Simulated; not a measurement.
# Phonons of Al-Au stack of (100) layers

The plan: relax Al-Au stack of (100) layers, check its phonons, and, if the lattice is stable, compute its Eliashberg function and ρ(T).

Method: DFT PBEsol, scalar-relativistic, plane waves, PAW; PAW set soft_1.

## 1. Set-up

The cell holds 2 atoms: 1 Al and 1 Au. Cell: a = 2.885 Å, b = 2.885 Å, c = 13.040 Å, α = 90.0°, β = 90.0°, γ = 90.0°. Vacuum lies along c.

## 2. Rough relaxation

The start is far from rest, so a relaxation with loose thresholds does the first part.

Input file input.yaml:

```yaml
crystal:
  lattice:
    - [2.885, 0.0, 0.0]
    - [0.0, 2.885, 0.0]
    - [0.0, 0.0, 13.04]
  atoms:
    - { symbol: Al, position: [0.0, 0.0, 0.42177914] }
    - { symbol: Au, position: [0.5, 0.5, 0.57822086] }
  periodic: [true, true, false]
kpoints:
  mp_grid: { grid: [8, 8, 1] }
hamiltonian:
  xc: pbesol
  pseudopotentials: { kind: paw, paw: { folder: soft_1 }, xc_functional: pbe }
scf:
  occupations: { method: gaussian, width: 0.1 }
output:
  forces: true
  stress: true
  eigenvalues: true
relax:
  adjacent_minimum: "off"
  f_tol: 0.05
  max_steps: 80
  cell: { stress_2d_tol: 0.02 }
```

Run with:

```console
dft run input.yaml --threads 8 --pin off --max-ram 20480MiB --backend cpu --events-out ev --progress --plain --runs-dir out
```

Numbers of over 12 decimals in the logs are rounded to 6 here.

The program printed:

```text
Warning: crystal.periodic: the lattice vector that does not repeat stood 0.000° off the slab's normal, 13.040 Å along it as the deck builds it. The run solves the slab on a vector along the normal, 27.880 Å long, with every atom where it was (on the deck's vector they left 11.00 Å outside them, and the widest stretch free of ions among them is 2.04 Å). A fractional position that the run reports is one of the run's ce [...]
The last accepted step is kept in <dir> (removed where the run ends without a failure and the disk answers)
crystal.periodic: the lattice vector that does not repeat stood 0.000° off the slab's normal, 13.040 Å along it as the deck builds it. The run solves the slab on a vector along the normal, 27.880 Å long, with every atom where it was (on the deck's vector they left 11.00 Å outside them, and the widest stretch free of ions among them is 2.04 Å). A fractional position that the run reports is one of the run's cell, which [...]
Engine: dft, aarch64-unknown-linux-gnu
Pseudopotentials: kind: paw
Pseudopotential: Al, paw, valence charge 3, recommended cutoff 420 eV (normal), soft_1/Al.paw
Pseudopotential: Au, paw, valence charge 19, recommended cutoff 420 eV (normal), soft_1/Au.paw
Functional definition: PBEsol
  exchange = pbesol_x
  correlation = pbesol_c
Crystal: 2 atoms, lattice volume = 232.052 Å³
Basis set: ecut = 420 eV, 4529 PW (Γ), exchange–correlation on 40×40×384 points (8 copies of the dense FFT grid, shifted against one another)
Bands: 15, of which v1, the nominal top of the filled ones, is band 11 counted from 1 (10 counted from 0)
Symmetry: 8 space group operations
Space group: P4mm (ITA 99), of the structure as read, at distance tolerance 6.1e-5 Å
k-points: 15 of 64
Non-local potential: Al, projectors of the file, l = 0: 2, l = 1: 2, l = 2: 1
Non-local potential: Au, projectors of the file, l = 0: 3, l = 1: 2, l = 2: 2, l = 3: 1
PAW form: soft (Blöchl's): semilocal exchange-correlation on the pseudo side does not see the compensation charge
PAW frozen core: Al, regenerated for the run's functional, and the local potential with it (the file was generated under x = pbe(κ = 0.804, μ = 0.219515), c = pbe(β = 0.066725))
PAW frozen core: Au, regenerated for the run's functional, and the local potential with it (the file was generated under x = pbe(κ = 0.804, μ = 0.219515), c = pbe(β = 0.066725))
PAW one-centre angular grid: Al, 110 points (default); XC on 64 Gauss nodes
PAW one-centre angular grid: Au, 590 points (default); XC on 64 Gauss nodes
Initial density: superposition of atomic densities (neutral atoms: chi_scale 0, normalization atom)
Initial wavefunctions: pseudopotential atomic-orbital guess
Functional: x = pbesol(κ = 0.804, μ = 0.123457), c = pbesol(β = 0.046)
SCF iter   1: F=—  HF=-13533.158615 eV  |F-HF|=—  |Δ(HF+E_count)|=         —  Δρ=2.75e-2  dr2=4.23e0  ethr=3.10e-3  ⟨swp⟩=12.1  Hψ=2097  notcnv=0
preconditioner: auto → LDOS  [metal: Δε(μ)=0.030 eV  Ē_g=7.125 eV  σ=0.100 eV  W_gap=0.17  n_scr=16 (ndim 8)  ℏωp=9.1 eV  f_vac=0.758  D(μ)=2.22/eV (n_scr^D=10)  β→1.0]
SCF iter   2: F=—  HF=-13532.723189 eV  |F-HF|=—  |Δ(HF+E_count)|=   4.35e-1  Δρ=1.26e-2  dr2=1.17e0  ethr=3.10e-3  ⟨swp⟩=3.6  Hψ=690  notcnv=0  defer=1
SCF iter   3: F=—  HF=-13532.576472 eV  |F-HF|=—  |Δ(HF+E_count)|=   1.47e-1  Δρ=7.42e-3  dr2=5.32e-1  ethr=3.10e-3  ⟨swp⟩=3.6  Hψ=604  notcnv=0  defer=1
SCF iter   4: F=—  HF=-13532.518581 eV  |F-HF|=—  |Δ(HF+E_count)|=   5.79e-2  Δρ=3.33e-3  dr2=3.62e-2  ethr=2.42e-3  ⟨swp⟩=3.3  Hψ=486  notcnv=0  defer=1
SCF iter   5: F=—  HF=-13532.511952 eV  |F-HF|=—  |Δ(HF+E_count)|=   6.63e-3  Δρ=9.93e-4  dr2=9.18e-3  ethr=1.65e-4  ⟨swp⟩=3.7  Hψ=604  notcnv=0  defer=1
SCF iter   6: F=—  HF=-13532.511278 eV  |F-HF|=—  |Δ(HF+E_count)|=   6.74e-4  Δρ=3.12e-4  dr2=3.27e-4  ethr=4.17e-5  ⟨swp⟩=2.1  Hψ=324  notcnv=0  defer=1
SCF iter   7: F=—  HF=-13532.511363 eV  |F-HF|=—  |Δ(HF+E_count)|=   8.49e-5  Δρ=1.14e-4  dr2=2.35e-5  ethr=1.49e-6  ⟨swp⟩=3.3  Hψ=484  notcnv=0  defer=1
SCF iter   8: F=—  HF=-13532.511387 eV  |F-HF|=—  |Δ(HF+E_count)|=   2.42e-5  Δρ=4.21e-5  dr2=6.82e-6  ethr=1.07e-7  ⟨swp⟩=3.6  Hψ=527  notcnv=0  defer=1
SCF iter   9: F=—  HF=-13532.511386 eV  |F-HF|=—  |Δ(HF+E_count)|=   6.48e-7  Δρ=1.85e-5  dr2=1.36e-6  ethr=3.10e-8  ⟨swp⟩=1.9  Hψ=313  notcnv=0  defer=1
iter 10 did not close the SCF: its close was put off until two iterations running show no level that it waits for move by more than its bar (scf_convergence_deferred on its scf_iter line)
SCF iter  10: F=-13532.511386 eV  HF=-13532.511386 eV  |F-HF|=4.02e-8  |Δ(HF+E_count)|=   3.97e-8  Δρ=3.43e-6  dr2=5.56e-8  ethr=4.55e-10  ⟨swp⟩=11.1  Hψ=1739  notcnv=0
SCF iter  11: F=-13532.511386 eV  HF=-13532.511386 eV  |F-HF|=2.23e-9  |Δ(HF+E_count)|=   7.74e-9  Δρ=5.24e-7  dr2=9.91e-10  ethr=2.53e-10  ⟨swp⟩=5.1  Hψ=1041  notcnv=0
SCF 1 converged in 11 iterations: F = -13532.511386 eV  dr2 = 9.91e-10
  greatest PAW one-centre occupation: 1.000 electrons in one spin orbital (limit 2), on the Au atom at site 1 (counted from 0), in its partial waves of l = 0
relax step   1: F+E_penalty+E_count = -13532.51138609 eV  Δ(F+E_penalty+E_count) = +0.000e0 eV  max|allowed force component| = 7.629e-1 eV/Å  Δτ_max = 0.0000 Å  P = -4.611 N/m  Ω = 232.052 Å³  fix = [c, alpha, beta]  reactions: c +0.000 N/m  (11 SCF iters, dr2 threshold 1.00e-7 eV, accepted)
Crystal: 2 atoms, lattice volume = 217.234 Å³
Basis set: ecut = 420 eV, 4313 PW (Γ), exchange–correlation on 40×40×384 points (8 copies of the dense FFT grid, shifted against one another)
Initial density: handed on by an earlier stage of this run
Initial wavefunctions: those handed on with the density
iter 1 solved again at ethr=2.23e-3 eV; its pass at ethr=3.10e-3 eV (dr2=4.90e-1 eV) is discarded
SCF iter   1: F=—  HF=-13532.700684 eV  |F-HF|=—  |Δ(HF+E_count)|=         —  Δρ=9.26e-3  dr2=4.90e-1  ethr=2.23e-3  ⟨swp⟩=1.0  Hψ=2266  notcnv=0
preconditioner: auto → LDOS  [insulator: Δε(μ)=0.294 eV  Ē_g=8.456 eV  σ=0.100 eV  W_gap=0.87  n_scr=16 (ndim 8)  ℏωp=9.4 eV  f_vac=0.776  D(μ)=0.78/eV (n_scr^D=6)  ε∞_Penn≈2.2  β→1.0]
SCF iter   2: F=—  HF=-13532.652886 eV  |F-HF|=—  |Δ(HF+E_count)|=   4.78e-2  Δρ=6.30e-3  dr2=1.13e-1  ethr=2.23e-3  ⟨swp⟩=2.9  Hψ=440  notcnv=0
SCF iter   3: F=—  HF=-13532.626787 eV  |F-HF|=—  |Δ(HF+E_count)|=   2.61e-2  Δρ=1.45e-3  dr2=7.52e-3  ethr=5.14e-4  ⟨swp⟩=3.3  Hψ=676  notcnv=0  defer=1
SCF iter   4: F=—  HF=-13532.624747 eV  |F-HF|=—  |Δ(HF+E_count)|=   2.04e-3  Δρ=2.51e-4  dr2=1.03e-4  ethr=3.42e-5  ⟨swp⟩=3.5  Hψ=514  notcnv=0  defer=1
[...]
SCF iter   4: F=—  HF=-13532.660900 eV  |F-HF|=—  |Δ(HF+E_count)|=   4.93e-4  Δρ=1.37e-4  dr2=1.76e-4  ethr=9.05e-6  ⟨swp⟩=3.3  Hψ=475  notcnv=0
SCF iter   5: F=—  HF=-13532.660890 eV  |F-HF|=—  |Δ(HF+E_count)|=   9.84e-6  Δρ=4.82e-5  dr2=5.25e-6  ethr=7.99e-7  ⟨swp⟩=3.2  Hψ=442  notcnv=0
SCF iter   6: F=—  HF=-13532.660897 eV  |F-HF|=—  |Δ(HF+E_count)|=   6.96e-6  Δρ=1.63e-5  dr2=7.65e-7  ethr=2.38e-8  ⟨swp⟩=3.5  Hψ=489  notcnv=0
iter 7 did not close the SCF: its close was put off until two iterations running show no level that it waits for move by more than its bar (scf_convergence_deferred on its scf_iter line)
SCF iter   7: F=-13532.660898 eV  HF=-13532.660898 eV  |F-HF|=2.54e-7  |Δ(HF+E_count)|=   1.27e-6  Δρ=4.12e-6  dr2=2.59e-8  ethr=9.09e-10  ⟨swp⟩=13.2  Hψ=1500  notcnv=0
iter 8 did not close the SCF: its close was put off until two iterations running show no level that it waits for move by more than its bar (scf_convergence_deferred on its scf_iter line)
SCF iter   8: F=-13532.660898 eV  HF=-13532.660898 eV  |F-HF|=1.81e-8  |Δ(HF+E_count)|=   2.40e-7  Δρ=7.54e-7  dr2=1.30e-9  ethr=1.18e-10  ⟨swp⟩=4.9  Hψ=961  notcnv=0
SCF iter   9: F=-13532.660898 eV  HF=-13532.660898 eV  |F-HF|=6.35e-10  |Δ(HF+E_count)|=   1.79e-8  Δρ=1.77e-7  dr2=6.64e-11  ethr=5.90e-12  ⟨swp⟩=3.8  Hψ=936  notcnv=0
SCF 3 converged in 9 iterations: F = -13532.660898 eV  dr2 = 6.64e-11
relax step   3: F+E_penalty+E_count = -13532.66089836 eV  Δ(F+E_penalty+E_count) = -3.609e-2 eV  max|allowed force component| = 1.511e-1 eV/Å  Δτ_max = 0.0722 Å  P = -0.963 N/m  Ω = 221.953 Å³  energy of the carried Pulay correction = +3.362e-4 eV  fix = [c, alpha, beta]  reactions: c -0.000 N/m  (9 SCF iters, dr2 threshold 2.00e-7 eV, accepted)
[...]
relax step   4: F+E_penalty+E_count = -13532.66523232 eV  Δ(F+E_penalty+E_count) = -4.334e-3 eV  max|allowed force component| = 1.771e-2 eV/Å  Δτ_max = 0.0127 Å  P = -0.206 N/m  Ω = 220.360 Å³  energy of the carried Pulay correction = +3.906e-4 eV  fix = [c, alpha, beta]  reactions: c -0.000 N/m  (6 SCF iters, dr2 threshold 2.00e-7 eV, accepted)
[...]
relax step   5: F+E_penalty+E_count = -13532.66538564 eV  Δ(F+E_penalty+E_count) = -1.533e-4 eV  max|allowed force component| = 4.501e-3 eV/Å  Δτ_max = 0.0013 Å  P = -0.062 N/m  Ω = 219.954 Å³  energy of the carried Pulay correction = +4.046e-4 eV  fix = [c, alpha, beta]  reactions: c -0.000 N/m  (6 SCF iters, dr2 threshold 7.34e-8 eV, accepted)
[...]
relax step   6: F+E_penalty+E_count = -13532.66546895 eV  Δ(F+E_penalty+E_count) = -8.330e-5 eV  max|allowed force component| = 1.272e-4 eV/Å  Δτ_max = 0.0035 Å  P = -0.009 N/m  Ω = 219.360 Å³  energy of the carried Pulay correction = +4.250e-4 eV  fix = [c, alpha, beta]  reactions: c -0.000 N/m  (8 SCF iters, dr2 threshold 6.73e-9 eV, accepted)
Initial wavefunctions: pseudopotential atomic-orbital guess (no wavefunctions were taken with the density)
iter 1 solved again at ethr=1.32e-6 eV; its pass at ethr=3.10e-3 eV (dr2=2.91e-4 eV) is discarded
SCF iter   1: F=—  HF=-13532.665078 eV  |F-HF|=—  |Δ(HF+E_count)|=         —  Δρ=3.81e-5  dr2=5.18e-7  ethr=1.32e-6  ⟨swp⟩=5.0  Hψ=3038  notcnv=0
eigensolver tolerance schedule: the retry pair's looser diagonalisation over-reported the residual by 561.91 of it (diagonalisation noise at 0.32 of the residual, at the tolerance the schedule requests for it); recorded, not acted on — ethr = c·dr2/N_el stays at c = 1.0e-1
preconditioner: auto → LDOS  [insulator: Δε(μ)=0.318 eV  Ē_g=8.345 eV  σ=0.100 eV  W_gap=0.89  n_scr=16 (ndim 8)  ℏωp=9.4 eV  f_vac=0.772  D(μ)=0.79/eV (n_scr^D=6)  ε∞_Penn≈2.3  β→1.0]
SCF iter   2: F=—  HF=-13532.665072 eV  |F-HF|=—  |Δ(HF+E_count)|=   5.99e-6  Δρ=1.06e-5  dr2=2.65e-7  ethr=2.35e-9  ⟨swp⟩=4.9  Hψ=695  notcnv=0
SCF iter   3: F=—  HF=-13532.665072 eV  |F-HF|=—  |Δ(HF+E_count)|=   6.88e-8  Δρ=3.69e-6  dr2=3.10e-8  ethr=1.21e-9  ⟨swp⟩=2.9  Hψ=443  notcnv=0
SCF iter   4: F=—  HF=-13532.665072 eV  |F-HF|=—  |Δ(HF+E_count)|=   1.67e-8  Δρ=4.60e-7  dr2=4.06e-10  ethr=1.41e-10  ⟨swp⟩=4.1  Hψ=537  notcnv=0
SCF iter   5: F=—  HF=-13532.665072 eV  |F-HF|=—  |Δ(HF+E_count)|=   2.38e-9  Δρ=1.53e-7  dr2=9.44e-11  ethr=1.84e-12  ⟨swp⟩=3.3  Hψ=490  notcnv=0
SCF iter   6: F=—  HF=-13532.665072 eV  |F-HF|=—  |Δ(HF+E_count)|=  6.35e-10  Δρ=6.36e-8  dr2=4.66e-11  ethr=1.00e-12  ⟨swp⟩=3.0  Hψ=409  notcnv=0
SCF iter   7: F=—  HF=-13532.665072 eV  |F-HF|=—  |Δ(HF+E_count)|=  3.29e-10  Δρ=2.65e-8  dr2=5.55e-12  ethr=1.00e-12  ⟨swp⟩=1.3  Hψ=241  notcnv=0
SCF iter   8: F=-13532.665072 eV  HF=-13532.665072 eV  |F-HF|=2.00e-11  |Δ(HF+E_count)|=  1.22e-10  Δρ=1.20e-8  dr2=6.93e-13  ethr=1.00e-12  ⟨swp⟩=12.5  Hψ=1581  notcnv=0
SCF 7 converged in 8 iterations: F = -13532.665072 eV  dr2 = 6.93e-13
relax step   7: F+E_penalty+E_count = -13532.66507160 eV  Δ(F+E_penalty+E_count) = +3.974e-4 eV  max|allowed force component| = 1.514e-4 eV/Å  Δτ_max = 0.0000 Å  P = -0.011 N/m  Ω = 219.360 Å³  fix = [c, alpha, beta]  reactions: c -0.000 N/m  stress off target by 1.08e-2 N/m on what of the cell is left free  SCF on the basis re-selected at this cell (its energy is not comparable with the rows above)  (8 SCF iters)
basis re-selected at this cell: Δ(F+E_penalty+E_count) = +3.974e-4 eV, ΔP = -0.002 N/m vs the last step (what re-selecting the basis moved, of the pressure what is left beyond the Pulay correction that the steps carried, after the strain that the cell walked since its last selection, with what the two solves' SCF thresholds leave and, on support functions, any second-order correction that the steps lacked; it is no m [...]
SCF converged after 8 iterations
Free energy (F): -13532.665072 eV
Harris-Foulkes:  -13532.665072 eV  (|F-HF|=2.00e-11)
Internal energy: -13532.661139 eV  (E = F + TS)
E sigma→0 (E₀):  -13532.663105 eV
Entropy (-TS):   -0.003932 eV (-1.966 meV/atom)
Fermi energy:    -4.476440 eV
--- Per-component energies (eV) ---
  E_band       = -718.871024
  E_kinetic    = 599.450939
  E_local      = -36078.952391  (includes V_loc(G=0)·N_el)
  E_nonlocal   = 110.462201
  E_hartree    = 17670.325746
  E_xc         = -250.445601
  E_vxc        = -288.957496  (∫ρ·V_xc dr)
  E_paw        = -10046.680701  (= ΣΔE_a)
  E_vpaw       = -401.527356  (= ΣTr[D̂ρ^β])
  E_aug_tail   = 0.001541  (compensation charges beyond the density's cutoff)
  E_ewald      = 14462.848460
  E_core_change = 0.328666  (= ΣΔE_core)
  E_smearing   = -0.003932  (= −TS)
  E_closure    = -0.000000  (closes the sum)
  Σ components = -13532.665072   (vs F -13532.665072, Δ=0.00e0)
--- Forces (eV/Å), atoms counted from 1 ---
  atom   1  Al    -0.00000000    -0.00000000    -0.00015178
  atom   2  Au     0.00000000     0.00000000     0.00015106
  max |Σ_I F_I| component: 7.23e-7 eV/Å
--- 2D stress c σ (N/m, compression-positive) ---
       -0.010776       0.000000       0.000000
        0.000000      -0.010776      -0.000000
        0.000000      -0.000000      -0.000000
  P = ½ c Tr σ = -0.0108 N/m
--- Band table (eV; the first three rows and the last of 15) ---
  k-point 0: bands = [... 7 lower, -8.2161, -8.2161, -7.8805, -7.3498, -4.7907, -0.6495 (-0.6524°), 0.0345, 0.5344]
  k-point 1: bands = [... 7 lower, -8.6478, -8.1842, -7.6639, -7.5696, -4.2985, -0.3617 (-0.3645°), 0.3319, 0.8326]
  k-point 2: bands = [... 7 lower, -9.2055, -8.1478, -8.0158, -7.1317, -3.3462, -1.7170, 0.5002, 1.2116]
  k-point 14: bands = [... 7 lower, -8.5549, -6.2498, -4.0588, -4.0588, -2.2171, -1.8464, 0.2802, 0.2802]
  ° read free of the cell's end (the report's vacuum.weakly_bound_levels)
--- Relaxed structure (6 steps of the walk, 6 accepted, 1 SCFs on fresh bases) ---
  F+E_penalty+E_count = -13532.66507160 eV   max|allowed force component| = 1.514e-4 eV/Å   (the final SCF, on the basis selected at the relaxed cell)
  cell:  # Å, volume = 219.3604 Å³
    - [2.804999, 0, 0]
    - [0, 2.804999, 0.0]
    - [0, 0.0, 27.8800000576]
  atoms:
    - { symbol: Al, position: [0, 0, 0.200670] }
    - { symbol: Au, position: [0.5, 0.5, 0.267049] }
```

Run time: 6.4 s. Hardware: 8 threads of Arm Neoverse V2, shared host; peak memory 0.58 GiB; 43 s of CPU time.

Step by step:

| step | energy less that of the first step (eV) | largest force component (eV/Å) | volume (Å³) |
| --- | --- | --- | --- |
| 1 | 0.0000 | 0.7629 | 232.05 |
| 2 | -0.1134 | 0.5936 | 217.23 |
| 3 | -0.1495 | 0.1511 | 221.95 |
| 4 | -0.1538 | 0.0177 | 220.36 |
| 5 | -0.1540 | 0.0045 | 219.95 |
| 6 | -0.1541 | 0.0001 | 219.36 |
| 7* | -0.1537 | 0.0002 | 219.36 |

Relaxation steps marked * repeat the geometry before them on a plane-wave basis chosen anew for their cell, so energy and pressure can jump there.

Forces are held to the 8 operations that the run works with; a distortion that breaks them can't arise in this run.

| cell as run | before | after | change |
| --- | --- | --- | --- |
| a (Å) | 2.885 | 2.805 | -2.8 % |
| b (Å) | 2.885 | 2.805 | -2.8 % |

The atoms that moved most (Å, along periodic axes as changes of fractional coordinates times the final cell, across vacuum about the mean position):

| atom | dx | dy | dz | length |
| --- | --- | --- | --- | --- |
| Al1 | 0.000 | 0.000 | 0.095 | 0.095 |
| Au2 | 0.000 | 0.000 | -0.095 | 0.095 |

Final coordinates:

```xyz
2
Lattice="2.8050 0.0000 0.0000 0.0000 2.8050 0.0000 0.0000 0.0000 27.8800" Properties=species:S:1:pos:R:3
Al    0.0000    0.0000    5.5947
Au    1.4025    1.4025    7.4453
```

Numbers from this step:

```yaml
metallic_on_mesh: yes
gap_on_the_k_mesh: 0 eV
```

The relaxation ends with a largest force component of 1.5e-4 eV/Å.

(Part 1 of 3 ends here.)

[Logs are printed without paths, hosts, clocks, repeated set-up lines and the standing remarks that a program may print on its own settings, such as how far it seeks lower states.]

[Hosts, paths, dates, database ids (printed as entryN), source tags and the programs' standing remarks are cut or masked in the printed files.]
